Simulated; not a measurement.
**NaI (001) on ZrC(001): work function and capacitance**

Wanted: Δφ, ε and EOT of NaI (001) on ZrC(001).

Method: plane-wave DFT, PBE-D3(BJ), built-in PAW, in the first sound run; inputs show where later runs differ.

### 1. The starting structure

The cell holds 16 atoms: 8 Zr and 8 C. Cell: a = 4.575 Å, b = 4.575 Å, c = 25.204 Å, α = 90.0°, β = 90.0°, γ = 90.0°. Vacuum lies along c.

### 2. The bare metal

The metal alone, strained to the film's lattice, gives the work function from which the change is counted. The dipole correction removes the false field that a one-sided slab makes across the periodic vacuum, so each face gets a flat vacuum level of its own.

The input, input.yaml:

```yaml
crystal:
  lattice:
    - [4.57498087, 0.0, 0.0]
    - [0.0, 4.57498087, 0.0]
    - [0.0, 0.0, 25.203705955]
  atoms:
    - { symbol: Zr, position: [0.0, 0.5, 0.3570903428] }
    - { symbol: Zr, position: [0.5, 0.0, 0.3570903428] }
    - { symbol: C, position: [0.0, 0.0, 0.3570903428] }
    - { symbol: C, position: [0.5, 0.5, 0.3570903428] }
    - { symbol: Zr, position: [0.0, 0.0, 0.4523634476] }
    - { symbol: Zr, position: [0.5, 0.5, 0.4523634476] }
    - { symbol: C, position: [0.0, 0.5, 0.4523634476] }
    - { symbol: C, position: [0.5, 0.0, 0.4523634476] }
    - { symbol: Zr, position: [0.0, 0.5, 0.5476365524] }
    - { symbol: Zr, position: [0.5, 0.0, 0.5476365524] }
    - { symbol: C, position: [0.0, 0.0, 0.5476365524] }
    - { symbol: C, position: [0.5, 0.5, 0.5476365524] }
    - { symbol: Zr, position: [0.0, 0.0, 0.6429096572] }
    - { symbol: Zr, position: [0.5, 0.5, 0.6429096572] }
    - { symbol: C, position: [0.0, 0.5, 0.6429096572] }
    - { symbol: C, position: [0.5, 0.0, 0.6429096572] }
kpoints:
  mp_grid: { grid: [8, 8, 1] }
hamiltonian:
  xc: pbe
  dispersion: d3bj
scf:
  occupations: { method: fermi_dirac, width: 0.1 }
  convergence: { dr2_threshold: 1.0e-09 }
efield:
  axis: 3
  dipole_correction: true
  ramp_position: 0.97
  ramp_width: 0.06
relax:
  f_tol: 0.01
  max_steps: 90
  constraints: [{ sites: [0, 1, 2, 3, 4, 5, 6, 7] }]
output:
  write_potential: true
  write_density: true
  volumetric_format: npy
```

Run with:

```sh
dft run input.yaml --threads 4 --pin off --max-ram 12288MiB --backend cpu --events-out ev --progress --plain --runs-dir out
```

Numbers of over 12 decimals in the logs are rounded to 6 here.

Output:

```text
Engine: dft, aarch64-unknown-linux-gnu
Pseudopotentials: kind: paw
Pseudopotential: Zr, paw, valence charge 12, recommended cutoff 420 eV (normal), Zr.paw
Pseudopotential: C, paw, valence charge 4, recommended cutoff 420 eV (normal), C.paw
Functional definition: PBE
  parameter kappa = 0.804
  parameter beta = 0.066725
  exchange = pbe_x(kappa = kappa, mu = beta*pi^2/3)
  correlation = pbe_c(beta = beta)
Crystal: 16 atoms, lattice volume = 527.525 Å³
Basis set: ecut = 420 eV, 10349 PW (Γ), exchange–correlation on 64×64×360 points (8 copies of the dense FFT grid, shifted against one another)
Bands: 80, of which v1, the nominal top of the filled ones, is band 64 counted from 1 (63 counted from 0)
Symmetry: 16 space group operations
k-points: 15 of 64
Non-local potential: Zr, projectors of the file, l = 0: 3, l = 1: 2, l = 2: 2, l = 3: 2
Non-local potential: C, projectors of the file, l = 0: 2, l = 1: 2, l = 2: 1
PAW form: soft (Blöchl's): semilocal exchange-correlation on the pseudo side does not see the compensation charge
PAW one-centre angular grid: Zr, 590 points (default); XC on 64 Gauss nodes
PAW one-centre angular grid: C, 110 points (default); XC on 64 Gauss nodes
Initial density: superposition of atomic densities (neutral atoms: chi_scale 0, normalization atom), corrected by the library's trained network
Initial wavefunctions: pseudopotential atomic-orbital guess
Functional: x = pbe(κ = 0.804, μ = 0.219515), c = pbe(β = 0.066725)
SCF iter   1: F=—  HF=-35492.049630 eV  |F-HF|=—  |Δ(HF+E_count)|=         —  Δρ=2.04e-3  dr2=1.30e-1  ethr=1.77e-3  p=0.000 e·Å  D=6.13e-14 V/Å  ΔV_dip=-0.00 eV  dr2_dipole=2.87e-7  V_vac-E_F(+/−)=3.66/3.66 eV  ⟨swp⟩=9.9  Hψ=5349  notcnv=0  defer=2
efield: sawtooth ramp at fractional position 0.9700 (set: `efield.ramp_position`, or a place that a band, a saddle search or an elastic batch's reference lends), width 0.0600; the density the first Hamiltonian is built on has a dipole p = 0.000 e·Å; the dipole correction subtracts the counter field D = 6.13e-14 V/Å, which shifts the + side's vacuum level by -0.00 eV against the − side's; the planar-averaged density in the ramp window peaks in size at 9.3e-6 e/Å³
preconditioner: auto → LDOS  [metal: Δε(μ)=0.068 eV  Ē_g=6.665 eV  σ=0.100 eV  W_gap=0.16  n_scr=96 (ndim 8)  ℏωp=12.9 eV  f_vac=0.558  D(μ)=2.94/eV (n_scr^D=8)  β→1.0]
SCF iter   2: F=—  HF=-35492.060588 eV  |F-HF|=—  |Δ(HF+E_count)|=   1.10e-2  Δρ=1.64e-3  dr2=1.13e-1  ethr=1.02e-4  p=-0.000 e·Å  D=-6.74e-5 V/Å  ΔV_dip=0.00 eV  dr2_dipole=6.87e-7  V_vac-E_F(+/−)=3.40/3.40 eV  ⟨swp⟩=2.2  Hψ=2209  notcnv=0  defer=25
SCF iter   3: F=—  HF=-35492.048164 eV  |F-HF|=—  |Δ(HF+E_count)|=   1.24e-2  Δρ=3.72e-4  dr2=3.50e-3  ethr=8.81e-5  p=-0.000 e·Å  D=-1.52e-5 V/Å  ΔV_dip=0.00 eV  dr2_dipole=2.59e-8  V_vac-E_F(+/−)=3.41/3.41 eV  ⟨swp⟩=2.0  Hψ=1628  notcnv=0  defer=25
SCF iter   4: F=—  HF=-35492.047866 eV  |F-HF|=—  |Δ(HF+E_count)|=   2.98e-4  Δρ=1.05e-4  dr2=7.38e-5  ethr=2.74e-6  p=-0.000 e·Å  D=-1.27e-6 V/Å  ΔV_dip=0.00 eV  dr2_dipole=3.46e-10  V_vac-E_F(+/−)=3.41/3.41 eV  ⟨swp⟩=2.1  Hψ=1613  notcnv=0  defer=25
SCF iter   5: F=—  HF=-35492.047776 eV  |F-HF|=—  |Δ(HF+E_count)|=   8.98e-5  Δρ=4.16e-5  dr2=1.22e-5  ethr=5.76e-8  p=-0.000 e·Å  D=-8.76e-7 V/Å  ΔV_dip=0.00 eV  dr2_dipole=2.23e-13  V_vac-E_F(+/−)=3.41/3.41 eV  ⟨swp⟩=2.9  Hψ=2279  notcnv=0  defer=25
SCF iter   6: F=—  HF=-35492.047781 eV  |F-HF|=—  |Δ(HF+E_count)|=   4.25e-6  Δρ=1.34e-5  dr2=1.08e-6  ethr=9.53e-9  p=-0.000 e·Å  D=-1.65e-7 V/Å  ΔV_dip=0.00 eV  dr2_dipole=1.20e-12  V_vac-E_F(+/−)=3.41/3.41 eV  ⟨swp⟩=2.0  Hψ=1636  notcnv=0  defer=25
SCF iter   7: F=—  HF=-35492.048018 eV  |F-HF|=—  |Δ(HF+E_count)|=   2.38e-4  Δρ=4.29e-6  dr2=6.66e-8  ethr=8.46e-10  p=-0.000 e·Å  D=-6.35e-9 V/Å  ΔV_dip=0.00 eV  dr2_dipole=1.52e-12  V_vac-E_F(+/−)=3.41/3.41 eV  ⟨swp⟩=2.1  Hψ=1719  notcnv=0  defer=15
SCF iter   8: F=—  HF=-35492.048018 eV  |F-HF|=—  |Δ(HF+E_count)|=   1.33e-7  Δρ=1.45e-6  dr2=1.17e-8  ethr=5.20e-11  p=0.000 e·Å  D=1.43e-9 V/Å  ΔV_dip=-0.00 eV  dr2_dipole=1.54e-15  V_vac-E_F(+/−)=3.41/3.41 eV  ⟨swp⟩=2.1  Hψ=2048  notcnv=0  defer=15
SCF iter   9: F=-35492.048018 eV  HF=-35492.048018 eV  |F-HF|=7.64e-10  |Δ(HF+E_count)|=   1.55e-8  Δρ=3.68e-7  dr2=9.42e-10  ethr=1.00e-12  p=-0.000 e·Å  D=-1.38e-9 V/Å  ΔV_dip=0.00 eV  dr2_dipole=4.48e-14  V_vac-E_F(+/−)=3.41/3.41 eV  ⟨swp⟩=7.0  Hψ=8015  notcnv=0
SCF 1 converged in 9 iterations: F = -35492.048018 eV  dr2 = 9.42e-10
  greatest PAW one-centre occupation: 0.996 electrons in one spin orbital (limit 2), on the Zr atom at site 9 (counted from 0), in its partial waves of l = 0
relax step   1: F+E_penalty+E_count = -35492.04801834 eV  Δ(F+E_penalty+E_count) = +0.000e0 eV  max|allowed force component| = 1.279e0 eV/Å  Δτ_max = 0.0000 Å  (9 SCF iters, accepted)
Initial density: handed on by an earlier stage of this run
Initial wavefunctions: those handed on with the density
iter 1 solved again at ethr=6.67e-4 eV; its pass at ethr=3.10e-3 eV (dr2=8.54e-1 eV) is discarded
SCF iter   1: F=—  HF=-35492.239472 eV  |F-HF|=—  |Δ(HF+E_count)|=         —  Δρ=7.85e-3  dr2=8.55e-1  ethr=6.67e-4  p=0.000 e·Å  D=1.40e-8 V/Å  ΔV_dip=-0.00 eV  dr2_dipole=1.00e-1  V_vac-E_F(+/−)=3.52/3.52 eV  ⟨swp⟩=1.9  Hψ=4337  notcnv=0  defer=44
efield: sawtooth ramp at fractional position 0.9700 (set: `efield.ramp_position`, or a place that a band, a saddle search or an elastic batch's reference lends), width 0.0600; the density the first Hamiltonian is built on has a dipole p = 0.000 e·Å; the dipole correction subtracts the counter field D = 1.40e-8 V/Å, which shifts the + side's vacuum level by -0.00 eV against the − side's; the planar-averaged density in the ramp window peaks in size at 2.9e-7 e/Å³
preconditioner: auto → LDOS  [metal: Δε(μ)=0.036 eV  Ē_g=6.785 eV  σ=0.100 eV  W_gap=0.09  n_scr=96 (ndim 8)  ℏωp=12.9 eV  f_vac=0.568  D(μ)=3.35/eV (n_scr^D=8)  β→1.0]
SCF iter   2: F=—  HF=-35492.287577 eV  |F-HF|=—  |Δ(HF+E_count)|=   4.81e-2  Δρ=6.45e-3  dr2=7.89e-1  ethr=6.67e-4  p=-0.032 e·Å  D=-1.10e-2 V/Å  ΔV_dip=0.28 eV  dr2_dipole=4.51e-5  V_vac-E_F(+/−)=3.71/3.43 eV  ⟨swp⟩=4.0  Hψ=2373  notcnv=0  defer=45
SCF iter   3: F=—  HF=-35492.159134 eV  |F-HF|=—  |Δ(HF+E_count)|=   1.28e-1  Δρ=1.21e-3  dr2=1.94e-2  ethr=6.16e-4  p=-0.071 e·Å  D=-2.45e-2 V/Å  ΔV_dip=0.62 eV  dr2_dipole=1.10e-3  V_vac-E_F(+/−)=4.07/3.45 eV  ⟨swp⟩=3.3  Hψ=1980  notcnv=0  defer=48
[...]
SCF 3 converged in 9 iterations: F = -35492.242455 eV  dr2 = 5.20e-10
relax step   3: F+E_penalty+E_count = -35492.24245528 eV  Δ(F+E_penalty+E_count) = -8.676e-2 eV  max|allowed force component| = 4.910e-2 eV/Å  Δτ_max = 0.0523 Å  (9 SCF iters, accepted)
[...]
relax step   4: F+E_penalty+E_count = -35492.24260018 eV  Δ(F+E_penalty+E_count) = -1.449e-4 eV  max|allowed force component| = 1.061e-2 eV/Å  Δτ_max = 0.0021 Å  (7 SCF iters, accepted)
SCF iter   1: F=—  HF=-35492.242479 eV  |F-HF|=—  |Δ(HF+E_count)|=         —  Δρ=7.74e-5  dr2=9.22e-5  ethr=6.90e-7  p=-0.042 e·Å  D=-1.43e-2 V/Å  ΔV_dip=0.36 eV  dr2_dipole=4.38e-6  V_vac-E_F(+/−)=3.80/3.44 eV  ⟨swp⟩=2.0  Hψ=1672  notcnv=0  defer=48
efield: sawtooth ramp at fractional position 0.9700 (set: `efield.ramp_position`, or a place that a band, a saddle search or an elastic batch's reference lends), width 0.0600; the density the first Hamiltonian is built on has a dipole p = -0.042 e·Å; the dipole correction subtracts the counter field D = -1.43e-2 V/Å, which shifts the + side's vacuum level by +0.36 eV against the − side's; the planar-averaged density in the ramp window peaks in size at 3.3e-7 e/Å³
preconditioner: auto → LDOS  [metal: Δε(μ)=0.009 eV  Ē_g=6.763 eV  σ=0.100 eV  W_gap=0.02  n_scr=96 (ndim 8)  ℏωp=12.9 eV  f_vac=0.565  D(μ)=3.20/eV (n_scr^D=8)  β→1.0]
SCF iter   2: F=—  HF=-35492.242399 eV  |F-HF|=—  |Δ(HF+E_count)|=   7.97e-5  Δρ=7.17e-5  dr2=1.30e-4  ethr=7.20e-8  p=-0.040 e·Å  D=-1.38e-2 V/Å  ΔV_dip=0.35 eV  dr2_dipole=5.13e-6  V_vac-E_F(+/−)=3.79/3.44 eV  ⟨swp⟩=2.5  Hψ=2186  notcnv=0  defer=48
SCF iter   3: F=—  HF=-35492.242371 eV  |F-HF|=—  |Δ(HF+E_count)|=   2.89e-5  Δρ=1.56e-5  dr2=3.38e-6  ethr=7.20e-8  p=-0.041 e·Å  D=-1.42e-2 V/Å  ΔV_dip=0.36 eV  dr2_dipole=1.81e-7  V_vac-E_F(+/−)=3.80/3.44 eV  ⟨swp⟩=2.0  Hψ=1929  notcnv=0  defer=48
SCF iter   4: F=—  HF=-35492.242618 eV  |F-HF|=—  |Δ(HF+E_count)|=   2.47e-4  Δρ=1.94e-6  dr2=5.29e-8  ethr=2.64e-9  p=-0.041 e·Å  D=-1.42e-2 V/Å  ΔV_dip=0.36 eV  dr2_dipole=3.36e-9  V_vac-E_F(+/−)=3.80/3.44 eV  ⟨swp⟩=2.9  Hψ=1997  notcnv=0  defer=48
SCF iter   5: F=—  HF=-35492.242618 eV  |F-HF|=—  |Δ(HF+E_count)|=   4.26e-8  Δρ=9.58e-7  dr2=2.27e-8  ethr=4.13e-11  p=-0.041 e·Å  D=-1.42e-2 V/Å  ΔV_dip=0.36 eV  dr2_dipole=5.28e-11  V_vac-E_F(+/−)=3.80/3.44 eV  ⟨swp⟩=3.0  Hψ=2194  notcnv=0  defer=48
SCF iter   6: F=—  HF=-35492.242618 eV  |F-HF|=—  |Δ(HF+E_count)|=   5.56e-9  Δρ=2.77e-7  dr2=1.43e-9  ethr=1.77e-11  p=-0.041 e·Å  D=-1.42e-2 V/Å  ΔV_dip=0.36 eV  dr2_dipole=3.29e-13  V_vac-E_F(+/−)=3.80/3.44 eV  ⟨swp⟩=2.0  Hψ=1506  notcnv=0  defer=48
SCF iter   7: F=-35492.242618 eV  HF=-35492.242618 eV  |F-HF|=1.75e-10  |Δ(HF+E_count)|=   1.14e-9  Δρ=7.02e-8  dr2=2.78e-11  ethr=1.00e-12  p=-0.041 e·Å  D=-1.42e-2 V/Å  ΔV_dip=0.36 eV  dr2_dipole=2.79e-14  V_vac-E_F(+/−)=3.80/3.44 eV  ⟨swp⟩=8.1  Hψ=7217  notcnv=0
SCF 5 converged in 7 iterations: F = -35492.242618 eV  dr2 = 2.78e-11
relax step   5: F+E_penalty+E_count = -35492.24261780 eV  Δ(F+E_penalty+E_count) = -1.761e-5 eV  max|allowed force component| = 1.067e-3 eV/Å  Δτ_max = 0.0014 Å  (7 SCF iters, accepted)
NSCF: frozen V_eff on 15 k-points
the search or the solves at the SCF's close seem to have found levels that the self-consistency loop had missed (the run counts 1). By its estimate they hold under 1e-12 electrons; where the run keeps them, the occupations were computed again with them
WARN: The output density's exchange-correlation potential varies sharply where the density is thin. Do not read a vacuum level from v_tot or v_xc, or from such a field of the output density. On a cell that repeats whose density bears no net charge and no dipole along the vacuum's axis use v_es (v_loc + v_h of the components); under efield.dipole_correction with no amplitude use v_es + v_field, which holds any externa [...]
SCF converged after 7 iterations
Free energy (F): -35492.242618 eV
Harris-Foulkes:  -35492.242618 eV  (|F-HF|=1.75e-10)
Internal energy: -35492.138145 eV  (E = F + TS)
E sigma→0 (E₀):  -35492.190381 eV
Entropy (-TS):   -0.104473 eV (-6.530 meV/atom)
Fermi energy:    3.664037 eV
Dipole field:    D = -0.014169 V/Å  (p = -0.041305 e·Å, saw-weighted, corrected)
Work function:   Φ+ = 3.8013 eV   Φ− = 3.4442 eV
Levels:          The Fermi level and band energies are counted from a zero that moves with the ramp; work functions are not
--- Per-component energies (eV) ---
  E_band       = -1812.607297
  E_kinetic    = 3390.832993
  E_local      = -124296.631012  (includes V_loc(G=0)·N_el)
  E_nonlocal   = 839.281775
  E_hartree    = 60480.979287
  E_xc         = -1692.089244
  E_vxc        = -2022.755215  (∫ρ·V_xc dr)
  E_paw        = -24417.569323  (= ΣΔE_a)
  E_vpaw       = -685.197783  (= ΣTr[D̂ρ^β])
  E_aug_tail   = 0.000243  (compensation charges beyond the density's cutoff)
  E_efield     = 0.000293  (sawtooth field / dipole correction)
  E_vefield    = -0.096393  (∫n·V_field dr)
  E_ewald      = 50208.103527
  E_disp       = -5.046684  (pairwise vdW)
  E_smearing   = -0.104473  (= −TS)
  E_closure    = 0.000000  (closes the sum)
  Σ components = -35492.242618   (vs F -35492.242618, Δ=0.00e0)
--- Forces (eV/Å), atoms counted from 1 ---
  atom   1  Zr     0.00000000     0.00000000     1.27013697
  atom   2  Zr     0.00000000     0.00000000     1.27013697
  atom   3  C      0.00000000     0.00000000    -0.39135136
  atom   4  C      0.00000000     0.00000000    -0.39135136
  atom   5  Zr     0.00000000     0.00000000    -0.25698205
  atom   6  Zr     0.00000000     0.00000000    -0.25698205
  atom   7  C      0.00000000     0.00000000    -0.62188731
  atom   8  C      0.00000000     0.00000000    -0.62188731
  atom   9  Zr    -0.00000000    -0.00000000    -0.00037489
  atom  10  Zr    -0.00000000     0.00000000    -0.00037489
  atom  11  C      0.00000000     0.00000000     0.00106699
  atom  12  C      0.00000000     0.00000000     0.00106699
  atom  13  Zr     0.00000000     0.00000000    -0.00014429
  atom  14  Zr     0.00000000     0.00000000    -0.00014429
  atom  15  C     -0.00000000    -0.00000000    -0.00046478
  atom  16  C     -0.00000000     0.00000000    -0.00046478
  max |Σ_I F_I| component: 1.41e-6 eV/Å
--- Band table (eV; the first three rows and the last of 15) ---
  k-point 0: bands = [... 60 lower, 3.6180, 3.6239, 3.6239, 3.6626, 3.6626, 4.2009, 4.2009, 4.2691, ... 12 higher]
  k-point 1: bands = [... 60 lower, 3.3951, 3.5155, 3.5872, 3.6292, 3.8227, 4.1094, 4.1379, 4.3653, ... 12 higher]
  k-point 2: bands = [... 60 lower, 2.6167, 2.9152, 3.1180, 3.2292, 3.5134, 4.7154, 4.9241, 5.0188, ... 12 higher]
  k-point 14: bands = [... 60 lower, 1.2156, 1.2156, 1.3740, 1.3740, 6.2729, 6.2729, 6.5176, 6.5176, ... 12 higher]
--- Relaxed structure (5 steps of the walk, 5 accepted, 0 SCFs on fresh bases) ---
  F+E_penalty+E_count = -35492.24261780 eV   max|allowed force component| = 1.067e-3 eV/Å
  atoms:
    - { symbol: Zr, position: [0.0, 0.5, 0.3570903428] }
    - { symbol: Zr, position: [0.5, 0.0, 0.3570903428] }
    - { symbol: C, position: [0.0, 0.0, 0.3570903428] }
    - { symbol: C, position: [0.5, 0.5, 0.3570903428] }
    - { symbol: Zr, position: [0.0, 0.0, 0.4523634476] }
    - { symbol: Zr, position: [0.5, 0.5, 0.4523634476] }
    - { symbol: C, position: [0.0, 0.5, 0.4523634476] }
    - { symbol: C, position: [0.5, 0.0, 0.4523634476] }
    - { symbol: Zr, position: [0, 0.5, 0.544715] }
    - { symbol: Zr, position: [0.5, 0, 0.544715] }
    - { symbol: C, position: [0, 0, 0.546020] }
    - { symbol: C, position: [0.5, 0.5, 0.546020] }
    - { symbol: Zr, position: [0, 0, 0.636181] }
    - { symbol: Zr, position: [0.5, 0.5, 0.636181] }
    - { symbol: C, position: [0, 0.5, 0.639530] }
    - { symbol: C, position: [0.5, 0, 0.639530] }
```

Run time: 98 s. Hardware: 4 threads of Arm Neoverse V1, shared host; peak memory 1.3 GiB; 6.4 min of CPU time.

Relaxation path:

```
step  energy less that of the first step (eV)  largest force component (eV/Å)
   1                                   0.0000                          1.2788
   2                                  -0.1077                          1.0056
   3                                  -0.1944                          0.0491
   4                                  -0.1946                          0.0106
   5                                  -0.1946                          0.0011
```

The run keeps the 16 symmetry operations that it works with, so distortions that break them were not tested.

The atoms that moved most (Å):

```
atom     dx     dy      dz  length
Zr13  0.000  0.000  -0.170   0.170
Zr14  0.000  0.000  -0.170   0.170
 C15  0.000  0.000  -0.085   0.085
 C16  0.000  0.000  -0.085   0.085
 Zr9  0.000  0.000  -0.074   0.074
Zr10  0.000  0.000  -0.074   0.074
 C11  0.000  0.000  -0.041   0.041
 C12  0.000  0.000  -0.041   0.041
```

This step gave:

| Item | Value |
| --- | --- |
| energy at zero smearing | -35492.1904 eV |
| work function, upper face | 3.801 eV |
| work function, lower face | 3.444 eV |
| dipole along the normal | -0.04131 e·Å |
| step between the vacuum levels | 0.3571 eV |

Running mean over 2.401 and then 3.235 Å of the planar mean; the ramp of the sawtooth is left out. Table of electron's electrostatic potential energy less the Fermi level by z:

```
z (Å)  electron's electrostatic potential energy less the Fermi level (eV)
  3.5                                                                 3.44
  4.0                                                                 3.44
  4.5                                                                 3.43
  5.0                                                                 3.38
  5.5                                                                 3.25
  6.0                                                                 2.77
  6.5                                                                 1.61
  7.0                                                               -0.156
  7.5                                                                -2.14
  8.0                                                                -4.14
  8.5                                                                -6.09
  9.0                                                                -7.86
  9.5                                                                -9.09
 10.0                                                                -9.62
 10.5                                                                -9.78
 11.0                                                                -9.90
 11.5                                                               -10.00
 12.0                                                                -10.0
 12.5                                                                -10.1
 13.0                                                                -10.1
 13.5                                                                -10.2
 14.0                                                                -10.2
 14.5                                                                -10.1
 15.0                                                                -9.87
 15.5                                                                -9.36
 16.0                                                                -8.13
 16.5                                                                -6.25
 17.0                                                                -4.15
 17.5                                                                -2.06
 18.0                                                              -0.0397
 18.5                                                                 1.79
 19.0                                                                 3.04
 19.5                                                                 3.58
 20.0                                                                 3.74
 20.5                                                                 3.78
 21.0                                                                 3.80
 21.5                                                                 3.80
 22.0                                                                 3.80
```

The relaxation took 5 steps and lowered the energy by 0.19 eV; the largest force on the free atoms ends at 0.0011 eV/Å.

The work function of the upper face is 3.80 eV.

(Continued in part 2 of 5.)

[Logs are printed without paths, hosts, clocks, repeated set-up lines and the standing remarks that a program may print on its own settings, such as how far it seeks lower states.]

[Hosts, paths, dates, database ids (printed as entryN), source tags and the programs' standing remarks are cut or masked in the printed files.]

[Maps of the electrostatic potential energy from the program leave out the sawtooth potential of an applied field or a dipole correction, so their vacuum need not be flat; planar profiles and work functions include it.]
